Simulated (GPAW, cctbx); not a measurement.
# Bonding in PC2N as X-rays see it

Question: by how much does bonding change the X-ray structure factors of PC2N, how firmly does DFT give the change, and what does a routine refinement make of it?

The start was made by putting kin elements into a known structure type; the compound need not exist, or be stable, in this form. All numbers below are calculated.

## Step 1: Find the equilibrium geometry

The density hangs on the geometry, so cell and atoms are relaxed first, with the symmetry held. The cutoff is set higher than for the density because stress converges slowly with plane waves.

Settings: GPAW 26.7.0, PBE, 900 eV, 6×6×2 k-points (along the axes of the calculation cell), Fermi–Dirac width 0.05 eV, BFGS to 0.03 eV/Å.

```text
cell
1.0
     2.880000000    0.000000000    0.000000000
    -1.440000000    2.494153163    0.000000000
     0.000000000    0.000000000    7.655000000
P N C
1 1 2
Direct
0.000000000 0.000000000 0.000000000
0.000000000 0.000000000 0.500000000
0.666666667 0.333333333 0.941700000
0.333333333 0.666666667 0.058300000
```

```console
$ OMP_NUM_THREADS=1 mpirun -n 4 gpaw python run.py > gpaw.log
```

```text
BFGS:    0      -16.487708        6.459225
BFGS:    1      -17.926251        5.195449
BFGS:    2      -19.181852        2.126032
BFGS:    3      -19.417256        0.569893
...
BFGS:   27      -22.772935        0.244108
BFGS:   28      -22.780002        0.087183
BFGS:   29      -22.780628        0.008767
cell  2.8067 2.8067 4.6589  90.00 90.00 120.00
volume 31.783 A^3, largest force 0.003 eV/A, largest stress 0.18 GPa
```

The cell moved far, while the k-mesh and basis were chosen for the start, so the final shape may be somewhat biased.

After 29 steps the volume has changed by -42.2 % and the energy by -6.293 eV; the largest stress left is 0.18 GPa. It took 1.8 min on 4 cores of Arm Neoverse V2 (shared host), peak memory 0.94 GiB.

Relaxed structure: P-3m1 (no. 164), a = 2.8067 Å, b = 2.8067 Å, c = 4.6589 Å, α = 90.00°, β = 90.00°, γ = 120.00°.

```csv
atom,mult.,x,y,z
P1,1,0,0,0
N1,1,0,0,1/2
C1,2,2/3,1/3,0.7712
```

## Step 2: The all-electron density

X-rays see the whole electron density, so the PAW density is rebuilt with its core regions. Subtracting spherical free atoms from the same code cancels the cores and leaves the deformation density Δρ, the part due to bonding.

Settings: PBE, 550 eV, 8×8×4 k-points (along the axes of the calculation cell), Fermi–Dirac width 0.05 eV; primitive cell of 4 atoms.

```console
$ OMP_NUM_THREADS=1 mpirun -n 4 gpaw python run.py > gpaw.log
```

```text
|iter:   1|       0s |  -22.976486 | +0.19 |       |
|iter:   2|       1s |  -22.778352 | -2.20 | -0.91 |
|iter:   3|       1s |  -22.437798 | -1.87 | -0.99 |
...
|iter:   8|       2s |  -22.411548c| -6.74 | -3.45 |
|iter:   9|       2s |  -22.411549c| -7.50c| -3.85 |
|iter:  10|       2s |  -22.411549c| -7.96c| -4.76c|
```

```text
grid (32, 32, 54)  electrons 34.000  moved by bonding 0.708 e
deformation density beyond 0.5 A of the nuclei: max 0.244, min -0.163 e/A^3
atom        x       y       z   Voronoi charge  moment
P 1    0.0000  0.0000  0.0000      0.228       0.00
N 2    0.0000  0.0000  0.5000      0.016       0.00
C 3    0.6667  0.3333  0.7712     -0.122       0.00
C 4    0.3333  0.6667  0.2288     -0.122       0.00
mean inner potential of superposed free atoms 19.584 V
total magnetic moment 0.000 muB
```

Deformation density in a plane through the shortest contact of the P atom at the origin, in 0.01 e/Å³ (clipped at ±99); x from -1.6 to 3.5 Å, y from 2.4 down to -2.4 Å:

```text
-11  -1   9   6  -5  -7   0   1  -1  -2  -1  -1  -1   2   2  -2
 -1  10  23  19   .   .  -8  -3  -3  -3  -3  -2   1   7   4  -2
 -7   3  13  10   .   .   1  -2  -3  -3  -3  -2   1   2   2  -2
  1  -3   0   6  20  22   7  -2  -4  -3  -3  -2   2   2   2   3
 11   1  -2   0   9   9  -2  -4  -1  -2  -4  -1   3   5   2   2
  7  10   6  -5  -4   . -10   2  12   8   .  -7  -1   0  -1  -2
  .  24  18   1   .   .   0  12  24  18   .   .  -7  -3  -3  -3
  3  12   7  -8  -7   .  -7   2  10   8   .  14   2  -2  -3  -3
 -2  -1  -3  -4   6  11   3  -2   0   7  20  21   6  -2  -4  -3
 -3  -4  -3   3  18  23  10   2  -2  -1   7   5  -4  -4   0  -1
 -3  -3  -3  -1   8   .   7  13   8  -5   .   .  -9   5  15   9
 -3  -3  -3  -5   .   .   .  24  16   0   .   .  -1  13  23  16
 -1  -1   1   1  -5  -7   2   9   3  -9  -6  -2  -7   1   8   8
```

Atoms in or within 0.15 Å of the plane: P (0.0, 0.0), P (2.0, -1.9), C (-0.1, 1.9), C (1.9, 0.0), C (0.1, -1.9) Å. Dots mark points within about 0.45 Å of a nucleus; large values next to them are atomic features.

C gains most (-0.12 e) and P loses most (+0.23 e), which isn't the order of electronegativity: valence and coordination count too, and Voronoi cells cut space at the midplane whatever the atoms' sizes. Such charges fall far short of formal ones, since overlapping free atoms already put density on their neighbours. Along the shortest contact from the P atom at the map's origin, P–C at 1.94 Å, Δρ is +0.20 e/Å³ at the midpoint and highest, +0.24, 1.24 Å from P (points within 0.5 Å of a nucleus left out): a bond charge, the mark of covalency, pulled towards C. At the midpoints of other shortest contacts it is +0.07 (N–C, 2.06 Å), -0.07 (P–N, 2.33 Å), -0.02 (C–C, 2.68 Å) and -0.02 (P–P, 2.81 Å) e/Å³. Point values carry grid noise of about 0.01 e/Å³. The run needed 10 iterations, 5 s.

## Step 3: Structure factors

The Fourier components of Δρ, added to those of the free atoms, give the static X-ray structure factors; the Mott–Bethe relation turns them into the Fourier components V of the potential that fast electrons feel.

```text
static structure factors of the conventional cell: F in electrons, V (Mott-Bethe) in volts
   h  k  l      d  |F| table  |F| free   |F| DFT   change   |V| free  |V| DFT  change %
   0  0  1  4.6589     8.170     8.206     8.245    0.039     4.353    4.232     -2.8
   1  0  0  2.4307    11.188    11.188    11.124   -0.064     4.100    4.154      1.3
   0  0  2  2.3295     7.850     7.844     7.681   -0.163     2.019    2.147      6.3
   1  0  1  2.1550     0.239     0.226     0.619    0.393     1.923    1.660    -13.7
   1  0 -1  2.1550    10.574    10.613    10.773    0.160     4.613    4.506     -2.3
   1  0  2  1.6818    13.161    13.170    12.969   -0.201     4.844    4.927      1.7
   1  0 -2  1.6818    15.461    15.478    15.682    0.204     6.139    6.056     -1.4
   0  0  3  1.5530     3.510     3.500     3.146   -0.355     0.062    0.062      0.0
   1  1  0  1.4033    14.945    14.959    14.730   -0.229     5.408    5.473      1.2
   1  1  1  1.3437     5.776     5.763     5.745   -0.018     0.998    1.003      0.5
   1  0  3  1.3087     9.209     9.208     9.213    0.005     2.643    2.642     -0.0
   1  0 -3  1.3087     2.768     2.740     2.887    0.147     0.487    0.523      7.4
   2  0  0  1.2153     7.866     7.851     7.687   -0.164     1.736    1.771      2.0
   1  1  2  1.2021     6.058     6.035     6.047    0.012     0.915    0.912     -0.3
```

The largest X-ray change is +0.39 e on 101, 173.9 % of |F|. For electrons V goes as (Z − F)/g², and among components above 0.1 V the largest relative change is this: |V| of 101 moves by -13.7 % (1.92 to 1.66 V) against +173.9 % in |F|. The last three rows still change by up to 0.16 e; the table stops while the angles are still low. The tabulated Hartree–Fock atoms differ from the free DFT atoms by up to 0.04 e, so the choice of reference atom matters too.

## Step 4: How cheap can the run be?

Cutoff and k-mesh: one is changed at a time, to find what the result needs.

```
         run  ΔF 101 (e)  ΔF 003 (e)  ΔF 110 (e)  q(C) (e)  moved (e)   time
550 eV 8×8×4      +0.393      -0.355      -0.229    -0.122      0.708    5 s
250 eV 8×8×4      +0.186      -0.130      -0.420    -0.162      0.841  3.6 s
350 eV 8×8×4      +0.339      -0.283      -0.279    -0.137      0.758  4.2 s
750 eV 8×8×4      +0.397      -0.361      -0.224    -0.120      0.704  6.4 s
550 eV 3×3×2      +0.441      -0.405      -0.227    -0.127      0.769  3.6 s
550 eV 5×5×3      +0.394      -0.305      -0.202    -0.116      0.688  3.9 s
```

Within 0.01 e of the base on all three: 750 eV 8×8×4. The largest error, 0.225 e, comes with 250 eV 8×8×4. The moved charge is off by up to 19 % among these runs. Times are from shared hosts.

## Step 5: Refining ordinary atoms against data with bonding

Routine crystallography fits spherical atoms. To see the bias, intensities are simulated from tabulated atoms plus the DFT change ΔF, so that bonding alone can misfit (1472 reflections of the full sphere, merged to the counts below, to 0.45 Å, 1 % proportional noise plus counting noise, assumed isotropic U as listed, Δρ smeared by the mean U) and refined with cctbx over different ranges.

| range | data | R1 | GooF | U P1 (true 0.0101) | U N1 (true 0.0123) | U C1 (true 0.0127) | largest shift (Å) | Δρ max, min (e/Å³) |
| --- | --- | --- | --- | --- | --- | --- | --- | --- |
| all data | 171 | 0.0090 | 2.87 | 0.0101 | 0.0124 | 0.0128 | 0.0003 | 0.23, -0.17 |
| low resolution, d > 0.84 | 35 | 0.0132 | 6.10 | 0.0098 | 0.0124 | 0.0125 | 0.0031 | 0.19, -0.10 |
| high order, d < 0.75 | 127 | 0.0050 | 0.96 | 0.0101 | 0.0124 | 0.0127 | 0.0006 | 0.05, -0.05 |
| occupancies free, d > 0.7 | 53 | 0.0109 | 4.90 | 0.0099 | 0.0131 | 0.0137 | 0.0021 | 0.21, -0.12 |

With all data GooF is 2.87, so the misfit of spherical atoms stands above the noise; the top residual peak lies 0.73 Å from C and 1.22 Å from P. No U is off by more than 3 s.u. at low resolution. With P1 held at 1 and the scale free, the other occupancies refine to N1 1.016(0.012) and C1 1.030(0.012), within three s.u. of full.

## Step 6: Answer

Bonding moves 0.71 e in the primitive cell of PC2N and changes the structure factors of the conventional cell in the table above by at most 0.39 e (101, 173.9 %), and among reflections above 2 % of the strongest by up to 10.1 % (003). The shortest bond, P–C, has Δρ = +0.20 e/Å³ at its midpoint, a covalent bond charge. Within 0.01 e of the base on all three: 750 eV 8×8×4. The largest error, 0.225 e, comes with 250 eV 8×8×4. The moved charge is off by up to 19 % among these runs. With all data GooF is 2.87, so the misfit of spherical atoms stands above the noise. Limits: static density, frozen cores, no spin–orbit coupling.

[Outputs are excerpts: Python notices, other lines and further rows are left out; steps that failed or that the build refused (PBEsol, TPSS) are not shown.]

[Logs are printed without paths, hosts, clocks, repeated set-up lines and the standing remarks that a program may print on its own settings, such as how far it seeks lower states.]
